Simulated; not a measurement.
# How the conductance of ZrC/GaN/ZrC changes with thickness, part 3 of 5

Aim: the conductance of ZrC/GaN/ZrC junctions as the barrier thickens. Both electrodes are ZrC rock salt(001); the barrier is GaN zinc blende(001) (Ga and Ga faces). In the first transport cell, after relaxation, the nearest pair of electrode and barrier is C–Ga at 2.93 Å, at a slant, at the lower face and C–Ga at 2.44 Å, at a slant, at the upper one. All share a net of side 3.33 Å, which strains the lower electrode by +0.0 % and the barrier by +3.5 %, against typed lattice constants near PBE's. The first steps treat the bulk electrodes alone.

PBE DFT, plane waves, PAW files (the session's first sound run).

So far. Step 3 (Relaxation): The largest force component on a free atom ends at 0.038 eV/Å. At one or more of this run's solves the program warned of density in the dipole ramp over its bound, where dipole, forces and levels can be off.

## 4. T(E) of the junction

This step: PBE DFT, plane waves, PAW files; ballistic transmission by layer matching between semi-infinite leads.

System of this step: ZrC/GaN/ZrC. The cell holds 57 atoms: 24 C, 24 Zr, 5 Ga and 4 N. Its edges and angles: a = 3.330 Å, b = 3.330 Å, c = 79.099 Å, α = 90.0°, β = 90.0°, γ = 90.0°. Regions: left electrode, 24 atoms (12 C and 12 Zr); barrier, 9 atoms (5 Ga and 4 N); right electrode, 24 atoms (12 C and 12 Zr). Vacuum lies along c.

The relaxed core is set between ideal electrode layers (this cell holds 9 atomic planes between the electrodes; where that differs from the relaxed slab, whole periods were copied in or cut out without a new relaxation), which the solver continues as semi-infinite leads. A wide energy window on a coarse mesh (10×10) shows where the Fermi level lies against the barrier's bands; the projected density of states shows how far the metals' states reach in.

Contents of input.yaml:

```yaml
crystal:
  lattice:
    - [3.33, 0.0, 0.0]
    - [0.0, 3.33, 0.0]
    - [0.0, 0.0, 79.0994256115]
  atoms:
    - { symbol: C, position: [0.5, 0.5, 0.0884962178] }
    - { symbol: Zr, position: [0.0, 0.0, 0.0884962178] }
    - { symbol: C, position: [0.0, 0.0, 0.118250492] }
    - { symbol: Zr, position: [0.5, 0.5, 0.118250492] }
    - { symbol: C, position: [0.5, 0.5, 0.1480047662] }
    - { symbol: Zr, position: [0.0, 0.0, 0.1480047662] }
    - { symbol: C, position: [0.0, 0.0, 0.1777590404] }
    - { symbol: Zr, position: [0.5, 0.5, 0.1777590404] }
    - { symbol: C, position: [0.5, 0.5, 0.2075133145] }
    - { symbol: Zr, position: [0.0, 0.0, 0.2075133145] }
    - { symbol: C, position: [0.0, 0.0, 0.2372675887] }
    - { symbol: Zr, position: [0.5, 0.5, 0.2372675887] }
    - { symbol: C, position: [0.5, 0.5, 0.2670218629] }
    - { symbol: Zr, position: [0.0, 0.0, 0.2670218629] }
    - { symbol: C, position: [0.0, 0.0, 0.296776137] }
    - { symbol: Zr, position: [0.5, 0.5, 0.296776137] }
    - { symbol: C, position: [0.5, 0.5, 0.3265304112] }
    - { symbol: Zr, position: [0.0, 0.0, 0.3265304112] }
    - { symbol: C, position: [0.0, 0.0, 0.3562846854] }
    - { symbol: Zr, position: [0.5, 0.5, 0.3562846854] }
    - { symbol: C, position: [0.5, 0.5, 0.3860389596] }
    - { symbol: Zr, position: [0.0, 0.0, 0.3860389596] }
    - { symbol: C, position: [0.0, 0.0, 0.4158388329] }
    - { symbol: Zr, position: [0.5, 0.5, 0.4150531095] }
    - { symbol: Ga, position: [0.5, 0.0, 0.4463600706] }
    - { symbol: "N", position: [0.0, 0.0, 0.4613636229] }
    - { symbol: Ga, position: [0.0, 0.5, 0.4745501527] }
    - { symbol: "N", position: [0.5, 0.5, 0.4889317841] }
    - { symbol: Ga, position: [0.5, 0.0, 0.5022054501] }
    - { symbol: "N", position: [0.0, 0.0, 0.5165694709] }
    - { symbol: Ga, position: [0.0, 0.5, 0.5298705648] }
    - { symbol: "N", position: [0.5, 0.5, 0.5443223266] }
    - { symbol: Ga, position: [0.5, 0.0, 0.558098739] }
    - { symbol: C, position: [0.0, 0.0, 0.58070713] }
    - { symbol: Zr, position: [0.5, 0.5, 0.5859196421] }
    - { symbol: C, position: [0.5, 0.5, 0.6139610404] }
    - { symbol: Zr, position: [0.0, 0.0, 0.6139610404] }
    - { symbol: C, position: [0.0, 0.0, 0.6437153146] }
    - { symbol: Zr, position: [0.5, 0.5, 0.6437153146] }
    - { symbol: C, position: [0.5, 0.5, 0.6734695888] }
    - { symbol: Zr, position: [0.0, 0.0, 0.6734695888] }
    - { symbol: C, position: [0.0, 0.0, 0.703223863] }
    - { symbol: Zr, position: [0.5, 0.5, 0.703223863] }
    - { symbol: C, position: [0.5, 0.5, 0.7329781371] }
    - { symbol: Zr, position: [0.0, 0.0, 0.7329781371] }
    - { symbol: C, position: [0.0, 0.0, 0.7627324113] }
    - { symbol: Zr, position: [0.5, 0.5, 0.7627324113] }
    - { symbol: C, position: [0.5, 0.5, 0.7924866855] }
    - { symbol: Zr, position: [0.0, 0.0, 0.7924866855] }
    - { symbol: C, position: [0.0, 0.0, 0.8222409596] }
    - { symbol: Zr, position: [0.5, 0.5, 0.8222409596] }
    - { symbol: C, position: [0.5, 0.5, 0.8519952338] }
    - { symbol: Zr, position: [0.0, 0.0, 0.8519952338] }
    - { symbol: C, position: [0.0, 0.0, 0.881749508] }
    - { symbol: Zr, position: [0.5, 0.5, 0.881749508] }
    - { symbol: C, position: [0.5, 0.5, 0.9115037822] }
    - { symbol: Zr, position: [0.0, 0.0, 0.9115037822] }
kpoints:
  mp_grid: { grid: [8, 8, 1] }
scf:
  occupations: { method: fermi_dirac, width: 0.1 }
  max_iter: 150
hamiltonian:
  xc: pbe
output:
  transmission:
    kmesh: [10, 10]
    e_range: [-2, 3]
    de: 0.1
    leads: [[10, 12], [45, 47]]
  dos: { projected: true, e_range: [-6, 5], de: 0.05 }
  write_potential: true
  write_density: true
  volumetric_format: npy
  elf: true
```

The run is started by

```bash
dft run input.yaml --threads 4 --pin off --max-ram 10240MiB --backend cpu --events-out ev --progress --plain --runs-dir out
```

Numbers of over 12 decimals in the logs are rounded to 6 here.

What it wrote:

```text
[...]
Crystal: 57 atoms, lattice volume = 877.126 Å³
Basis set: ecut = 420 eV, 17273 PW (Γ)
Bands: 292, of which v1, the nominal top of the filled ones, is band 235 counted from 1 (234 counted from 0)
Symmetry: 4 space group operations
[...]
k-points: 25 of 64
[...]
SCF iter   1: F=—  HF=-126925.016273 eV  |F-HF|=—  |Δ(HF+E_count)|=         —  Δρ=3.40e-3  dr2=1.23e1  ethr=1.77e-3  ⟨swp⟩=8.8  Hψ=30997  notcnv=0  defer=129
[...]
SCF iter  10: F=-126924.912623 eV  HF=-126924.912623 eV  |F-HF|=1.21e-8  |Δ(HF+E_count)|=   2.28e-8  Δρ=1.14e-6  dr2=2.47e-8  ethr=2.13e-11  ⟨swp⟩=20.5  Hψ=27014  notcnv=0
SCF 1 converged in 10 iterations: F = -126924.912623 eV  dr2 = 2.47e-8
[...]
transmission: 268 of 2664 steps passed
transmission: 534 of 2664 steps passed
[...]
transmission: 2664 of 2664 steps passed
WARN: The output density's exchange-correlation potential varies sharply where the density is thin. Do not read a vacuum level from v_tot or v_xc, or from such a field of the output density. On a cell that repeats whose density bears no net charge and no dipole along the vacuum's axis use v_es (v_loc + v_h of the components); under efield.dipole_correction with no amplitude use v_es + v_field, which holds any externa [...]
SCF converged after 10 iterations
Free energy (F): -126924.912623 eV
[...]
Internal energy: -126924.605353 eV  (E = F + TS)
E sigma→0 (E₀):  -126924.758988 eV
Entropy (-TS):   -0.307270 eV (-5.391 meV/atom)
Fermi energy:    11.397088 eV
[...]
--- Band table (eV; the first three rows and the last of 25) ---
  k-point 0: bands = [... 231 lower, 11.4179, 11.4375, 11.4380, 11.4828, 11.4931, 11.5147, 11.5174, 11.5645, ... 53 higher]
  k-point 1: bands = [... 231 lower, 11.2753, 11.3134, 11.3136, 11.5041, 11.6229, 11.7646, 11.7843, 11.7999, ... 53 higher]
  k-point 2: bands = [... 231 lower, 10.3020, 10.3081, 11.2753, 11.6260, 12.4919, 12.8669, 12.8826, 12.8949, ... 53 higher]
  k-point 24: bands = [... 231 lower, 11.1519, 11.1522, 11.1999, 11.2949, 11.3337, 11.5659, 11.5694, 11.6215, ... 53 higher]
--- Transmission ---
  basis      : 97 plane waves across, 74 finite elements along
  points     : 36, standing for a mesh of 10 x 10
  energies   : 51 from -2.000000 to 3.000000 eV about the Fermi level, 0.100000 eV apart; the leads are filled to 0.000000 eV, and channels, transmission and decay are at 0.000000 eV
  crystal 0  : C1Zr1, at the sites [10, 12], period 2.3535 Å, over 25.89 Å; its Hamiltonian steps by up to 6.3 meV
    offset         : up to 0.0000 Å between an atom of the period and one for which it stands
    channels       : 3.600000e-1 a spin
    conductance    : none, the energies end too early or step too widely for 300 K: set another output.transmission.e_range or a lower de, or, where they end at an eighth of basis.ecutwfc, a higher one
    slowest decay  : 0.0778 /Å at (0.4000, 0.5000)
[...]
channels       : 3.600000e-1 a spin
[...]
slowest decay  : 0.0787 /Å at (0.5000, 0.4000)
  junction   : crystal 0 to crystal 1, 19.25 to 58.46 Å
    transmission   : 1.225859e-2 a spin
[...]
```

Run time: 16 min. Hardware: 4 threads of Arm Neoverse V1, shared host; peak memory 9.1 GiB; 62 min of CPU time.

This step gave:

| Quantity | Value |
| --- | --- |
| free energy | -126924.9126 eV |
| Fermi energy | 11.40 eV |
| level to which the leads are filled | 0 eV from the Fermi level |
| transmission at the Fermi level (a spin, zone mean) | 0.01226 |
| channels of the lower lead | 0.36 |
| channels of the upper lead | 0.36 |
| potential step in the lower lead | 6.3 meV |
| potential step in the upper lead | 5.7 meV |

One spin. The transmission, zone mean by energy, zero at the Fermi level:

energy (eV), transmission, zone mean and a bar:
```
    -2.00      0.058 ################
    -1.90      0.061 #################
    -1.70      0.023 #######
    -1.60      0.009 ##
    -1.50      0.009 ##
    -1.30      0.005 #
    -1.20      0.003 #
    -1.10      0.002 
    -0.90      0.003 #
    -0.80      0.003 
    -0.60      0.004 #
    -0.50      0.005 #
    -0.40      0.008 ##
    -0.20      0.022 ######
    -0.10      0.009 ##
     0.00      0.012 ###
     0.20      0.004 #
     0.30      0.036 ##########
     0.40      0.021 ######
     0.60      0.003 
     0.70      0.001 
     0.80      0.002 
     1.00      0.001 
     1.10      0.008 ##
     1.20      0.002 
     1.40      0.005 #
     1.50      0.026 #######
     1.60      0.017 #####
     1.80      0.015 ####
     1.90      0.031 #########
     2.10      0.038 ###########
     2.20      0.084 ########################
     2.30      0.083 ########################
     2.50      0.093 ###########################
     2.60      0.047 #############
     2.70      0.091 ##########################
     2.80      0.104 ##############################
     2.90      0.102 #############################
     3.00      0.067 ###################
```

One spin. The open channels, zone mean by energy, zero at the Fermi level:

```
energy (eV)  lower lead  upper lead
      -2.00        2.05        2.13
      -1.80        1.97        2.13
      -1.70         1.8         1.8
      -1.50        1.52        1.52
      -1.30        1.36        1.36
      -1.10        1.16        1.16
      -1.00           1           1
      -0.80         0.8         0.8
      -0.60        0.76        0.76
      -0.40        0.52        0.52
      -0.30        0.36        0.52
      -0.10         0.4         0.4
       0.00        0.36        0.36
       0.10        0.34        0.34
       0.20        0.26         0.3
       0.40        0.46        0.46
       0.60        0.46        0.46
       0.80        0.82         0.9
       0.90        0.82        0.82
       1.10        0.83        0.83
       1.30        0.96        0.96
       1.40        0.96        0.96
       1.60        1.16        1.16
       1.80        1.24        1.24
       2.00        1.28        1.28
       2.10        1.12        1.28
       2.30        1.24        1.24
       2.50         1.6         1.6
       2.70        1.76        1.76
       2.80        1.68        1.76
       3.00        1.74        1.74
```

Transmission over k1 and k2. At 0.0000 eV from the Fermi level; zeros and values more than six decades under the largest are shown at that floor.

log10 of the mean of each cell; the least values stand at a floor. Values, 10 rows by 10 columns:
```
-6.3 -4.0 -6.3 -6.3 -6.3 -6.3 -6.3 -6.3 -6.3 -4.0
-6.3 -6.3 -6.3 -6.3 -6.3 -6.3 -6.3 -6.3 -6.3 -6.3
-6.3 -6.3 -6.3 -5.3 -6.3 -6.3 -6.3 -5.3 -6.3 -6.3
-6.3 -6.3 -6.3 -6.3 -2.4 -0.8 -2.4 -6.3 -6.3 -6.3
-6.3 -6.3 -6.3 -6.3 -0.8 -0.3 -0.8 -6.3 -6.3 -6.3
-6.3 -6.3 -6.3 -6.3 -2.4 -0.8 -2.4 -6.3 -6.3 -6.3
-6.3 -6.3 -6.3 -5.3 -6.3 -6.3 -6.3 -5.3 -6.3 -6.3
-6.3 -6.3 -6.3 -6.3 -6.3 -6.3 -6.3 -6.3 -6.3 -6.3
-6.3 -4.0 -6.3 -6.3 -6.3 -6.3 -6.3 -6.3 -6.3 -4.0
-2.2 -6.3 -6.3 -6.3 -6.3 -6.3 -6.3 -6.3 -6.3 -6.3
```
Columns: k1 (b1) from -0.5 to 0.4; rows upwards: k2 (b2) from -0.5 to 0.4.

Open channels of the lower lead over k1 and k2. At 0.0000 eV from the Fermi level.

Ten even steps from '0' (0.00) to '9' (6.00):
```
0100000001
0010000010
0001000100
0000333000
0000393000
0000333000
0001000100
0010000010
0100000001
3000000000
```
Columns: k1 (b1) from -0.5 to 0.4; rows upwards: k2 (b2) from -0.5 to 0.4.

Projected DOS an atom over height of the atomic layer and energy from the Fermi level. Layers: ZrC ZrC ZrC ZrC ZrC ZrC ZrC ZrC ZrC ZrC ZrC ZrC Ga N Ga N Ga N Ga N Ga ZrC ZrC ZrC ZrC ZrC ZrC ZrC ZrC ZrC ZrC ZrC ZrC; projections on atoms miss part of the total, and the computed bands can run out at the top of the range; a column is the mean of 3 neighbouring layers, the last of those left over.

Values in states/eV, 22 rows by 11 columns, each cell a mean:
```
0.25 0.32 0.31 0.35 0.10 0.12 0.17 0.39 0.30 0.33 0.23
0.62 0.66 0.70 0.72 0.25 0.20 0.25 0.68 0.65 0.65 0.64
0.78 0.55 0.54 0.59 0.34 0.33 0.33 0.78 0.53 0.54 0.77
0.62 0.57 0.57 0.59 0.33 0.36 0.33 0.60 0.57 0.57 0.62
0.54 0.45 0.46 0.47 0.25 0.29 0.37 0.60 0.46 0.46 0.54
0.52 0.39 0.40 0.41 0.18 0.19 0.38 0.47 0.39 0.39 0.52
0.40 0.32 0.31 0.34 0.15 0.10 0.40 0.45 0.31 0.32 0.40
0.31 0.28 0.29 0.31 0.15 0.04 0.26 0.41 0.30 0.28 0.31
0.21 0.21 0.22 0.23 0.08 0.03 0.15 0.28 0.19 0.21 0.22
0.11 0.12 0.13 0.16 0.16 0.03 0.12 0.25 0.12 0.11 0.11
0.17 0.13 0.12 0.20 0.33 0.03 0.09 0.22 0.16 0.14 0.18
0.40 0.30 0.28 0.31 0.13 0.02 0.06 0.16 0.26 0.30 0.40
0.64 0.44 0.44 0.51 0.14 0.03 0.02 0.25 0.44 0.45 0.63
1.16 0.89 0.85 0.92 0.24 0.13 0.04 0.52 0.89 0.90 1.16
1.66 1.92 1.90 1.74 0.50 0.42 0.13 1.32 1.93 1.94 1.67
0.61 0.78 0.85 0.78 0.50 0.79 0.25 1.41 0.78 0.73 0.61
0.52 0.49 0.48 0.52 0.50 0.94 0.39 0.67 0.47 0.49 0.51
0.45 0.51 0.50 0.49 0.52 0.77 0.52 0.53 0.51 0.52 0.46
0.24 0.34 0.36 0.31 0.39 0.72 0.59 0.48 0.35 0.33 0.24
0.08 0.14 0.15 0.12 0.28 0.54 0.45 0.20 0.13 0.14 0.07
0.00 0.01 0.01 0.04 0.32 0.54 0.60 0.17 0.02 0.01 0.00
0.00 0.00 0.00 0.02 0.31 0.17 0.20 0.02 0.00 0.00 0.00
```
Columns: height of the atomic layer (Å) from 9.35 to 69.8 (not evenly spaced); rows upwards: energy from the Fermi level (eV) from -6 to 5.

ELF in the ca plane at fractional y = 0.000, with atoms of Zr and C and Ga and N within 0.2 Å of it. It is the smooth field of the valence electrons, not physical close to the nuclei.

Values, 5 rows by 16 columns, each cell a mean:
```
0.07 0.21 0.69 0.65 0.15 0.12 0.31 0.62 0.65 0.34 0.67 0.45 0.66 0.66 0.48 0.65
0.09 0.16 0.31 0.32 0.06 0.17 0.18 0.50 0.49 0.23 0.24 0.19 0.53 0.49 0.16 0.22
0.11 0.12 0.13 0.10 0.05 0.15 0.12 0.31 0.26 0.28 0.15 0.19 0.25 0.25 0.17 0.15
0.08 0.19 0.46 0.47 0.07 0.17 0.24 0.60 0.61 0.23 0.42 0.24 0.66 0.61 0.23 0.39
0.07 0.22 0.65 0.63 0.18 0.10 0.32 0.53 0.58 0.39 0.56 0.50 0.57 0.61 0.53 0.57
```
Columns run along c (16.0 Å, from fractional 0.48 to 0.68 of the cell), rows up along a (3.3 Å). Atoms in or near the plane, at fractional coordinates: Ga at (0.50, 0.50), N at (0.52, 0.00), Ga at (0.56, 0.50), C at (0.58, 0.00), Zr at (0.61, 0.00), C at (0.64, 0.00), Zr at (0.67, 0.00).

Electrostatic potential energy in the ca plane at fractional y = 0.000, with atoms of Zr and C and Ga and N within 0.2 Å of it. With pseudopotentials it is smooth inside the atoms' cores, unlike the true potential.

Values in eV, 5 rows by 16 columns, each cell a mean:
```
 15  15  15  15  14  11 -25 -36   6 -23   6 -39 -20  -1 -16  -1
 15  15  15  15  15  13   6   4  13  12  12   3   7  13  12  11
 15  15  15  15  15  14  12  12  13  12  13  11  12  13  13  13
 15  15  15  15  15  13  -1  -6  12   8  11  -7   1  11   9   8
 15  15  15  15  14  10 -32 -44   3 -39   4 -47 -26  -7 -28  -4
```
Columns run along c (16.0 Å, from fractional 0.00 to 0.20 of the cell; values clipped at the 3rd and 97th percentile), rows up along a (3.3 Å). Atoms in or near the plane, at fractional coordinates: Zr at (0.09, 0.00), C at (0.12, 0.00), Zr at (0.15, 0.00), C at (0.18, 0.00).

Valence density in the ca plane at fractional y = 0.000, with atoms of Zr and C and Ga and N within 0.2 Å of it. It is the smooth field of the valence electrons, not physical close to the nuclei.

Ten steps, logarithmic in the rise over the least value, from '0' (0 e/Å³) to '9' (30 e/Å³), each cell a mean:
```
31000000235532000000001233311245553123332124
21000001223321000001111222210134432112322113
00000124422100000024421111100011210011111001
00000159841000000148851110000000000000000000
00000169951000000159962100000000000000000000
00000136631100000136631111100001100001110000
10000012222210000012211122110123321111221112
31000001134431000000011233211145542123332114
42000000245542000000001333311245553223443225
```
Columns run along c (16.0 Å, from fractional 0.47 to 0.67 of the cell), rows up along a (3.3 Å). Atoms in or near the plane, at fractional coordinates: Ga at (0.50, 0.50), N at (0.52, 0.00), Ga at (0.56, 0.50), C at (0.58, 0.00), Zr at (0.61, 0.00), C at (0.64, 0.00).

At the Fermi level the transmission is 0.012, as a zone mean for one spin on this coarse mesh. At the Fermi level the layers of this cell's barrier hold from 0.011 to 0.27 states an eV and atom. In the worse lead the potential repeats within 6.3 meV, which the program lets pass.

(Continued in part 4 of 5.)

[Logs are printed without paths, hosts, clocks, repeated set-up lines and the standing remarks that a program may print on its own settings, such as how far it seeks lower states.]

[Hosts, paths, dates, database ids (printed as entryN), source tags and the programs' standing remarks are cut or masked in the printed files.]
